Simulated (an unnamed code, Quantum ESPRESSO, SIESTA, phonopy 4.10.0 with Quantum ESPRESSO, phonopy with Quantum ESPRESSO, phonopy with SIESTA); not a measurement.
## RbHgH3 (Pm-3m): frozen phonons in the unit cell

Aim: the zone-centre modes of RbHgH3 (Pm-3m) from the forces on displaced atoms, in more than one program.

Calculated with Quantum ESPRESSO 7.5; DFT LDA, scalar-relativistic, plane waves, JTH PAW pseudopotentials (first level).

The structure was built from a prototype and need not be the compound's stable phase.

### 1. The starting structure

Symmetry: Pm-3m, No. 221, cubic system. Conventional cell: a = 4.645 Å, b = 4.645 Å, c = 4.645 Å, α = 90.00°, β = 90.00°, γ = 90.00°. Rb has 12 H at 3.28 Å nearest. Hg has 6 H at 2.32 Å nearest. Nearest to H lie 2 Hg at 2.32 Å and 4 Rb at 3.28 Å and 8 H at 3.28 Å. Farther neighbours are not listed.

### 2. A probe with smearing

A cheap run with smearing and empty bands tells whether the crystal has a gap, which sets the smearing width and the k meshes later on.

This step: DFT LDA, scalar-relativistic, plane waves, PAW; PAW set soft_1 (unnamed code).

input.yaml reads:

```yaml
crystal:
  lattice:
    - [4.6452, 0.0, 0.0]
    - [0.0, 4.6452, 0.0]
    - [0.0, 0.0, 4.6452]
  atoms:
    - { symbol: Rb, position: [0.0, 0.0, 0.0] }
    - { symbol: Hg, position: [0.5, 0.5, 0.5] }
    - { symbol: H, position: [0.5, 0.5, 0.0] }
    - { symbol: H, position: [0.5, 0.0, 0.5] }
    - { symbol: H, position: [0.0, 0.5, 0.5] }
kpoints:
  mp_grid: { grid: [4, 4, 4] }
hamiltonian:
  xc: lda
  pseudopotentials: { kind: paw, paw: { folder: soft_1 }, xc_functional: pbe }
scf:
  occupations: { method: gaussian, width: 0.1 }
output:
  forces: true
  stress: true
  eigenvalues: true
```

Command:

```console
$ dft run input.yaml --threads 4 --pin off --max-ram 9216MiB --backend cpu --events-out ev --progress --plain --runs-dir out
```

Numbers of over 12 decimals in the logs are rounded to 6 here.

The program printed:

```text
Engine: dft, aarch64-unknown-linux-gnu
Pseudopotentials: kind: paw
Pseudopotential: Rb, paw, valence charge 9, recommended cutoff 420 eV (normal), soft_1/Rb.paw
Pseudopotential: Hg, paw, valence charge 20, recommended cutoff 420 eV (normal), soft_1/Hg.paw
Pseudopotential: H, paw, valence charge 1, recommended cutoff 420 eV (normal), soft_1/H.paw
Functional definition: SPW92
  exchange = slater_x
  correlation = pw_c
Crystal: 5 atoms, lattice volume = 100.234 Å³
Basis set: ecut = 420 eV, 1935 PW (Γ)
Bands: 21, of which v1, the nominal top of the filled ones, is band 16 counted from 1 (15 counted from 0)
Symmetry: 48 space group operations
Space group: Pm-3m (ITA 221), of the structure as read, at distance tolerance 4.6e-5 Å
k-points: 10 of 64
Non-local potential: Rb, projectors of the file, l = 0: 3, l = 1: 2, l = 2: 2
Non-local potential: Hg, projectors of the file, l = 0: 3, l = 1: 2, l = 2: 2, l = 3: 1
[...]
--- Forces (eV/Å), atoms counted from 1 ---
  atom   1  Rb     0.00000000    -0.00000000    -0.00000000
  atom   2  Hg     0.00000000    -0.00000000    -0.00000000
  atom   3  H      0.00000000     0.00000000     0.00000000
  atom   4  H      0.00000000    -0.00000000    -0.00000000
  atom   5  H      0.00000000     0.00000000    -0.00000000
  max |Σ_I F_I| component: 2.04e-28 eV/Å
--- Stress (GPa, compression-positive) ---
       -8.635284       0.000000       0.000000
        0.000000      -8.635284       0.000000
        0.000000       0.000000      -8.635284
  P = ⅓ Tr σ = -8.6353 GPa (-86.353 kbar)
--- Band table (eV; the first three rows and the last of 10) ---
  k-point 0: bands = [... 12 lower, -2.0887, -2.0887, 4.2367, 4.2367, 7.6328, 7.6328, 7.6328, 8.1514, ... 1 higher]
  k-point 1: bands = [... 12 lower, -2.0864, -1.7524, 2.6719, 4.3671, 7.0763, 7.5596, 7.5596, 9.2302, ... 1 higher]
  k-point 2: bands = [... 12 lower, -2.0842, -0.8919, 1.0328, 4.5210, 7.4637, 7.4637, 7.6561, 8.5051, ... 1 higher]
  k-point 9: bands = [... 12 lower, -2.1241, 1.2332, 1.4483, 1.4483, 1.4483, 9.1954, 9.1954, 9.1954, ... 1 higher]
[key lines of the parts left out:]
SCF converged after 8 iterations
Free energy (F): -16740.536107 eV
Fermi energy:    4.321139 eV
```

It took 1.1 s on 4 threads of Arm Neoverse V1, shared host; peak memory 0.32 GiB; 2.2 s of CPU time.

Worked out from the results:

```
pressure          : -8.635 GPa
volume per atom   : 20.05 Å³
gap on the k-mesh : 0 eV
```

No gap opens on this mesh, so smearing is kept; the start stands at -8.6 GPa.

### 3. The level's own cell, Quantum ESPRESSO LDA

A level has its own equilibrium cell, which is sought here; levels that aren't relaxed below take the first one's cell. Plane waves with JTH PAW potentials: the basis doesn't move with the atoms and converges with the cutoff.

This step: DFT LDA, scalar-relativistic, plane waves, JTH PAW pseudopotentials (Quantum ESPRESSO 7.5).

relax.py reads:

```python
import os
import numpy as np
from ase.io import read, write
from ase.calculators.espresso import Espresso, EspressoProfile
from ase.constraints import FixSymmetry
from ase.optimize import BFGS
from ase.filters import FrechetCellFilter

def calculator(label):
    return Espresso(profile=EspressoProfile(command='mpirun -n 4 pw.x -nk 4', pseudo_dir=os.path.abspath('pseudo')), directory=label,
                    pseudopotentials={'Rb': 'Rb.upf', 'Hg': 'Hg.upf', 'H': 'H.upf'}, kpts=(8, 8, 8),
                    input_data=dict(ecutwfc=54.0, ecutrho=270.0, occupations='smearing', smearing='fd', degauss=0.00735, conv_thr=1e-10,
                                    mixing_beta=0.7, electron_maxstep=200, tprnfor=True, tstress=True, disk_io='none'))

atoms = read('POSCAR')
atoms.set_constraint(FixSymmetry(atoms, symprec=1e-3))
atoms.calc = calculator('relax')
opt = BFGS(FrechetCellFilter(atoms), trajectory='relax.traj')
if not opt.run(fmax=0.002, steps=80):
    raise RuntimeError('relaxation not converged')
print('cell', atoms.cell.cellpar().round(4), 'volume per atom', round(atoms.get_volume() / len(atoms), 4))
```

POSCAR reads:

```
Rb Hg H 
 1.0000000000000000
     4.6452000000000000    0.0000000000000000    0.0000000000000000
     0.0000000000000000    4.6452000000000000    0.0000000000000000
     0.0000000000000000    0.0000000000000000    4.6452000000000000
 Rb  Hg  H  
   1   1   3
Direct
  0.0000000000000000  0.0000000000000000  0.0000000000000000
  0.5000000000000000  0.5000000000000000  0.5000000000000000
  0.5000000000000000  0.5000000000000000  0.0000000000000000
  0.5000000000000000  0.0000000000000000  0.5000000000000000
  0.0000000000000000  0.5000000000000000  0.5000000000000000
```

Command:

```console
$ python relax.py
```

The program printed:

```text
[clock times left out]
Step          Energy          fmax
BFGS:    0   -13873.172773        1.054666
BFGS:    1   -13873.220137        1.042694
BFGS:    2   -13873.788535        0.839255
BFGS:    3   -13874.206581        0.537649
BFGS:    4   -13874.407718        0.111504
BFGS:    5   -13874.414537        0.024381
BFGS:    6   -13874.414894        0.000831
cell [ 4.0724  4.0724  4.0724 90.     90.     90.    ] volume per atom 13.5077
```

The steps of the relaxation:

```csv
step,energy less that of the first step (eV),volume (Å³)
1,0.0000,100.23
2,-0.0474,99.33
3,-0.6158,88.10
4,-1.0338,78.14
5,-1.2349,69.30
6,-1.2418,67.16
7,-1.2421,67.54
```

```csv
cell as run,before,after,change
a (Å),4.645,4.072,-12.3 %
b (Å),4.645,4.072,-12.3 %
c (Å),4.645,4.072,-12.3 %
volume (Å³/atom),20.05,13.51,-32.6 %
```

Final coordinates:

```xyz
5
Lattice="4.0724 0.0000 0.0000 0.0000 4.0724 0.0000 0.0000 0.0000 4.0724" Properties=species:S:1:pos:R:3 pbc="T T T"
Rb    0.0000    0.0000    0.0000
Hg    2.0362    2.0362    2.0362
H     2.0362    2.0362    0.0000
H     2.0362    0.0000    2.0362
H     0.0000    2.0362    2.0362
```

Worked out from the results:

| Item | Value |
| --- | --- |
| volume per atom | 13.51 Å³ |

The cutoff is raised for this step, since the stress converges more slowly than the forces and a low one would shrink the cell.

### 4. Forces on displaced atoms, Quantum ESPRESSO LDA (own cell)

At the zone centre all cells move alike, so single atoms of the unit cell are moved, by 0.02 Å along the few directions that symmetry leaves unlike.

forces.py reads:

```python
import os
import numpy as np
from ase.io import read, write
from ase.calculators.espresso import Espresso, EspressoProfile
from glob import glob

def calculator(label):
    return Espresso(profile=EspressoProfile(command='mpirun -n 4 pw.x -nk 4', pseudo_dir=os.path.abspath('pseudo')), directory=label,
                    pseudopotentials={'Rb': 'Rb.upf', 'Hg': 'Hg.upf', 'H': 'H.upf'}, kpts=(8, 8, 8),
                    input_data=dict(ecutwfc=40.0, ecutrho=200.0, occupations='smearing', smearing='fd', degauss=0.00735, conv_thr=1e-10,
                                    mixing_beta=0.7, electron_maxstep=200, tprnfor=True, tstress=False, disk_io='none'))

forces = []
for name in sorted(glob('POSCAR-*')):
    atoms = read(name, format='vasp')
    atoms.calc = calculator(name.replace('POSCAR', 'disp'))
    forces.append(atoms.get_forces())
    print(name, 'energy', round(atoms.get_potential_energy(), 6), 'eV  largest force', round(float(abs(forces[-1]).max()), 5), 'eV/A', flush=True)
np.save('forces.npy', np.array(forces))
```

POSCAR reads:

```
Rb Hg H 
 1.0000000000000000
     4.0724007999999987    0.0000000000000000    0.0000000000000000
     0.0000000000000000    4.0724007999999987    0.0000000000000000
     0.0000000000000000    0.0000000000000000    4.0724007999999987
 Rb  Hg  H  
   1   1   3
Direct
  0.0000000000000000  0.0000000000000000  0.0000000000000000
  0.5000000000000000  0.5000000000000000  0.5000000000000000
  0.5000000000000000  0.5000000000000000  0.0000000000000000
  0.5000000000000000  0.0000000000000000  0.5000000000000000
  0.0000000000000000  0.5000000000000000  0.5000000000000000
```

displace.py reads:

```python
import phonopy
from phonopy.interface.calculator import read_crystal_structure, write_supercells_with_displacements

cell, info = read_crystal_structure('POSCAR', interface_mode='vasp')
ph = phonopy.Phonopy(cell, supercell_matrix=[1, 1, 1], primitive_matrix='P')
ph.generate_displacements(distance=0.02)
write_supercells_with_displacements('vasp', ph.supercell, ph.supercells_with_displacements)
ph.save('phonopy_disp.yaml')
print(len(ph.supercells_with_displacements), 'displaced supercells of', len(ph.supercell), 'atoms')
```

Command:

```console
$ python displace.py
$ python forces.py
```

The program printed:

```text
POSCAR-001 energy -13874.399048 eV  largest force 0.05899 eV/A
POSCAR-002 energy -13874.399023 eV  largest force 0.06156 eV/A
POSCAR-003 energy -13874.399144 eV  largest force 0.04462 eV/A
```

The largest force components lie between 0.045 and 0.062 eV/Å. The forces are taken at 40 Ry, well under the cutoff of the relaxation, so they carry a larger basis error.

### 5. From forces to phonons, Quantum ESPRESSO LDA (own cell)

Forces over shifts give the constants, symmetry fills in the rest, and the drift of the forces is removed so that the acoustic modes vanish at Γ.

phonons.py reads:

```python
import numpy as np
import phonopy

ph = phonopy.load('phonopy_disp.yaml', produce_fc=False, is_nac=False)
f = np.load('forces.npy')
ph.forces = f - f.mean(axis=1, keepdims=True)
ph.produce_force_constants()
ph.symmetrize_force_constants()
ph.run_qpoints([[0, 0, 0]])
print('THz', np.round(ph.qpoints.frequencies[0], 3))
ph.set_irreps([0, 0, 0], degeneracy_tolerance=0.05)
ph.show_irreps()
```

Command:

```console
$ python phonons.py
```

The program printed:

```text
THz [-0.     0.     0.     2.893  2.893  2.893 16.963 16.963 16.963 20.355
 20.355 20.355 30.494 30.494 30.494]

-------------------------------
  Irreducible representations
-------------------------------
q-point: [0. 0. 0.]
Point group: m-3m
Point group at q-point: m-3m

Original rotation matrices:

     1         2         3         4         5         6
 --------  --------  --------  --------  --------  --------
  1  0  0  -1  0  0   0 -1  0   0  1  0  -1  0  0   1  0  0
  0  1  0   0 -1  0   1  0  0  -1  0  0   0 -1  0   0  1  0
  0  0  1   0  0 -1   0  0  1   0  0 -1   0  0  1   0  0 -1

     7         8         9        10        11        12
 --------  --------  --------  --------  --------  --------
  0  1  0   0 -1  0   1  0  0  -1  0  0   0 -1  0   0  1  0
 -1  0  0   1  0  0   0 -1  0   0  1  0  -1  0  0   1  0  0
  0  0  1   0  0 -1   0  0 -1   0  0  1   0  0 -1   0  0  1

    13        14        15        16        17        18
 --------  --------  --------  --------  --------  --------
 -1  0  0   1  0  0   0  1  0   0 -1  0   0  0  1   0  0 -1
  0  1  0   0 -1  0   1  0  0  -1  0  0   1  0  0  -1  0  0
  0  0 -1   0  0  1   0  0 -1   0  0  1   0  1  0   0 -1  0

    19        20        21        22        23        24
 --------  --------  --------  --------  --------  --------
  0  0  1   0  0 -1   0  0  1   0  0 -1   0  0  1   0  0 -1
  0 -1  0   0  1  0  -1  0  0   1  0  0   0  1  0   0 -1  0
  1  0  0  -1  0  0   0 -1  0   0  1  0  -1  0  0   1  0  0

    25        26        27        28        29        30
 --------  --------  --------  --------  --------  --------
  0  0 -1   0  0  1   0  0 -1   0  0  1   0  0 -1   0  0  1
  1  0  0  -1  0  0   0 -1  0   0  1  0  -1  0  0   1  0  0
  0 -1  0   0  1  0  -1  0  0   1  0  0   0  1  0   0 -1  0

    31        32        33        34        35        36
 --------  --------  --------  --------  --------  --------
  0  0 -1   0  0  1   0  1  0   0 -1  0   1  0  0  -1  0  0
[...]
37        38        39        40        41        42
 --------  --------  --------  --------  --------  --------
[...]
43        44        45        46        47        48
 --------  --------  --------  --------  --------  --------
[...]
Transformation matrix:

 1.000  0.000  0.000
 0.000  1.000  0.000
 0.000  0.000  1.000

Rotation matrices after transformation matrix:

     E         i        C4        S4       C4^2       sgh
 --------  --------  --------  --------  --------  --------
[...]
C4        S4       C4^2       sgh       C2        sgd
 --------  --------  --------  --------  --------  --------
[...]
C4^2       sgh       C2        sgd       C3        S6
 --------  --------  --------  --------  --------  --------
[...]
C2        sgd       C3        S6        C4        S4
 --------  --------  --------  --------  --------  --------
[...]
C3        S6        C2        sgd       C3        S6
 --------  --------  --------  --------  --------  --------
[...]
C4        S4        C3        S6        C4        S4
 --------  --------  --------  --------  --------  --------
[...]
0  1  0   0 -1  0   0  0  1   0  0 -1   0  0  1   0  0 -1
  1  0  0  -1  0  0   1  0  0  -1  0  0   0 -1  0   0  1  0

    C3        S6        C2        sgd       C3        S6
 --------  --------  --------  --------  --------  --------
  0 -1  0   0  1  0  -1  0  0   1  0  0   0 -1  0   0  1  0
  0  0  1   0  0 -1   0  0  1   0  0 -1   0  0 -1   0  0  1
 -1  0  0   1  0  0   0  1  0   0 -1  0   1  0  0  -1  0  0

    C2        sgd       C3        S6        C4        S4
 --------  --------  --------  --------  --------  --------
 -1  0  0   1  0  0   0  1  0   0 -1  0   1  0  0  -1  0  0
  0  0 -1   0  0  1   0  0 -1   0  0  1   0  0 -1   0  0  1
  0 -1  0   0  1  0  -1  0  0   1  0  0   0  1  0   0 -1  0

Character table:

  1 (  -0.000): T1u
    ( 3,   0.0) ( 3, 180.0) ( 1,   0.0) ( 1, 180.0) ( 1, 180.0) ( 1,   0.0)
    ( 1,   0.0) ( 1, 180.0) ( 1, 180.0) ( 1,   0.0) ( 1, 180.0) ( 1,   0.0)
    ( 1, 180.0) ( 1,   0.0) ( 1, 180.0) ( 1,   0.0) ( 0,   0.0) ( 0,   0.0)
    ( 1, 180.0) ( 1,   0.0) ( 0,   0.0) ( 0,   0.0) ( 1,   0.0) ( 1, 180.0)
    ( 0,   0.0) ( 0,   0.0) ( 1, 180.0) ( 1,   0.0) ( 0,   0.0) ( 0,   0.0)
    ( 1,   0.0) ( 1, 180.0) ( 0,   0.0) ( 0,   0.0) ( 1,   0.0) ( 1, 180.0)
    ( 0,   0.0) ( 0,   0.0) ( 1, 180.0) ( 1,   0.0) ( 0,   0.0) ( 0,   0.0)
    ( 1, 180.0) ( 1,   0.0) ( 0,   0.0) ( 0,   0.0) ( 1,   0.0) ( 1, 180.0)

  4 (   2.893): T1u
    ( 3,   0.0) ( 3, 180.0) ( 1,   0.0) ( 1, 180.0) ( 1, 180.0) ( 1,   0.0)
    ( 1,   0.0) ( 1, 180.0) ( 1, 180.0) ( 1,   0.0) ( 1, 180.0) ( 1,   0.0)
    ( 1, 180.0) ( 1,   0.0) ( 1, 180.0) ( 1,   0.0) ( 0,   0.0) ( 0,   0.0)
    ( 1, 180.0) ( 1,   0.0) ( 0,   0.0) ( 0,   0.0) ( 1,   0.0) ( 1, 180.0)
    ( 0,   0.0) ( 0,   0.0) ( 1, 180.0) ( 1,   0.0) ( 0,   0.0) ( 0,   0.0)
    ( 1,   0.0) ( 1, 180.0) ( 0,   0.0) ( 0,   0.0) ( 1,   0.0) ( 1, 180.0)
    ( 0,   0.0) ( 0,   0.0) ( 1, 180.0) ( 1,   0.0) ( 0,   0.0) ( 0,   0.0)
    ( 1, 180.0) ( 1,   0.0) ( 0,   0.0) ( 0,   0.0) ( 1,   0.0) ( 1, 180.0)

  7 (  16.963): T1u
[...]
10 (  20.355): T2u
[...]
13 (  30.494): T1u
    ( 3,   0.0) ( 3, 180.0) ( 1,   0.0) ( 1, 180.0) ( 1, 180.0) ( 1,   0.0)
    ( 1,   0.0) ( 1, 180.0) ( 1, 180.0) ( 1,   0.0) ( 1, 180.0) ( 1,   0.0)
    ( 1, 180.0) ( 1,   0.0) ( 1, 180.0) ( 1,   0.0) ( 0,   0.0) ( 0,   0.0)
    ( 1, 180.0) ( 1,   0.0) ( 0,   0.0) ( 0,   0.0) ( 1,   0.0) ( 1, 180.0)
    ( 0,   0.0) ( 0,   0.0) ( 1, 180.0) ( 1,   0.0) ( 0,   0.0) ( 0,   0.0)
    ( 1,   0.0) ( 1, 180.0) ( 0,   0.0) ( 0,   0.0) ( 1,   0.0) ( 1, 180.0)
    ( 0,   0.0) ( 0,   0.0) ( 1, 180.0) ( 1,   0.0) ( 0,   0.0) ( 0,   0.0)
    ( 1, 180.0) ( 1,   0.0) ( 0,   0.0) ( 0,   0.0) ( 1,   0.0) ( 1, 180.0)
```

Numbers from this step:

```yaml
highest_optical_zone_centre_mode_no_lo_to_term: 1017 cm⁻¹
lowest_optical_zone_centre_mode: 96.49 cm⁻¹
```

No LO-TO term; unit eigenvectors of the mass-weighted matrix. The modes at Γ (shares of kinetic energy by element, %):

```csv
mode,frequency (cm⁻¹),symmetry,Rb %,Hg %,H %
1,0.0,T1u,30,69,1
2,0.0,T1u,30,69,1
3,0.0,T1u,30,69,1
4,96.5,T1u,70,30,0
5,96.5,T1u,70,30,0
6,96.5,T1u,70,30,0
7,565.8,T1u,1,0,99
8,565.8,T1u,1,0,99
9,565.8,T1u,1,0,99
10,679.0,T2u,0,0,100
11,679.0,T2u,0,0,100
12,679.0,T2u,0,0,100
13,1017.2,T1u,0,0,100
14,1017.2,T1u,0,0,100
15,1017.2,T1u,0,0,100
```

Displacements in mode 5 (96.5 cm⁻¹), the largest set to 1:
```
Rb1  0.00 -0.17  1.00
Hg2  0.00  0.07 -0.43
H3   0.00 -0.06  0.14
H4   0.00 -0.02  0.36
H5   0.00 -0.06  0.36
```

Displacements in mode 14 (1017.2 cm⁻¹), the largest set to 1:
```
Rb1  0.00  0.00  0.00
Hg2  0.00  0.00  0.00
H3   0.00 -0.41  0.47
H4   0.00  1.00 -0.20
H5   0.00 -0.41 -0.20
```

The lowest optical mode at Γ lies at 96 cm⁻¹.

### 6. Displaced cells, SIESTA LDA DZP

Strictly confined atomic orbitals (DZP) keep the basis small; forces then carry an error of the basis and a ripple from the real-space grid.

This step: DFT LDA, numerical atomic orbitals (DZP), PseudoDojo norm-conserving pseudopotentials converted to PSML (SIESTA 5.4.2).

forces.py reads:

```python
import os
import numpy as np
from ase.io import read, write
from ase.units import Rydberg
from ase.calculators.siesta import Siesta
from ase.calculators.siesta.parameters import Species
from glob import glob

def calculator(label):
    return Siesta(label='siesta', directory=label, command='mpirun -n 4 siesta < PREFIX.fdf > PREFIX.out', xc='PW92', basis_set='DZP',
                  energy_shift=0.002 * Rydberg, mesh_cutoff=800 * Rydberg, spin='non-polarized', pseudo_path=os.path.abspath('pseudo'), symlink_pseudos=True,
                  species=[Species(symbol=e, basis_set='DZP', pseudopotential=e + '.psml') for e in ['Rb', 'Hg', 'H']],
                  fdf_arguments={'kgrid.MonkhorstPack': ['10 0 0 0.0', '0 10 0 0.0', '0 0 10 0.0'], 'SCF.DM.Tolerance': 1e-6, 'MaxSCFIterations': 200, 'SCF.MustConverge': True,
                                 'ElectronicTemperature': '0.1 eV', 'SCF.Mixer.Weight': 0.2, 'SCF.Mixer.History': 8, 'Diag.ParallelOverK': True,
                                 'Grid.CellSampling': ['0.5 0.5 0.0', '0.5 0.0 0.5', '0.0 0.5 0.5']})

forces = []
for name in sorted(glob('POSCAR-*')):
    atoms = read(name, format='vasp')
    atoms.calc = calculator(name.replace('POSCAR', 'disp'))
    forces.append(atoms.get_forces())
    print(name, 'energy', round(atoms.get_potential_energy(), 6), 'eV  largest force', round(float(abs(forces[-1]).max()), 5), 'eV/A', flush=True)
np.save('forces.npy', np.array(forces))
```

POSCAR is that of step 4.

displace.py is that of step 4.

Command:

```console
$ python displace.py
$ python forces.py
```

The program printed:

```text
POSCAR-001 energy -5319.670303 eV  largest force 0.0703 eV/A
POSCAR-002 energy -5319.670421 eV  largest force 0.05489 eV/A
POSCAR-003 energy -5319.670466 eV  largest force 0.04674 eV/A
```

Worked out from the results:

| Item | Value |
| --- | --- |
| net force left over, by displaced cell | 1.10e-4, 8.00e-5, 1.00e-5 eV/Å |

The largest force components lie between 0.047 and 0.070 eV/Å.

(Continued in part 2 of 2.)

[Host names and launcher messages were left out of these logs when they were recorded.]

[Logs are printed without paths, hosts, clocks, repeated set-up lines and the standing remarks that a program may print on its own settings, such as how far it seeks lower states.]

[Hosts, paths, dates, database ids (printed as entryN), source tags and the programs' standing remarks are cut or masked in the printed files.]
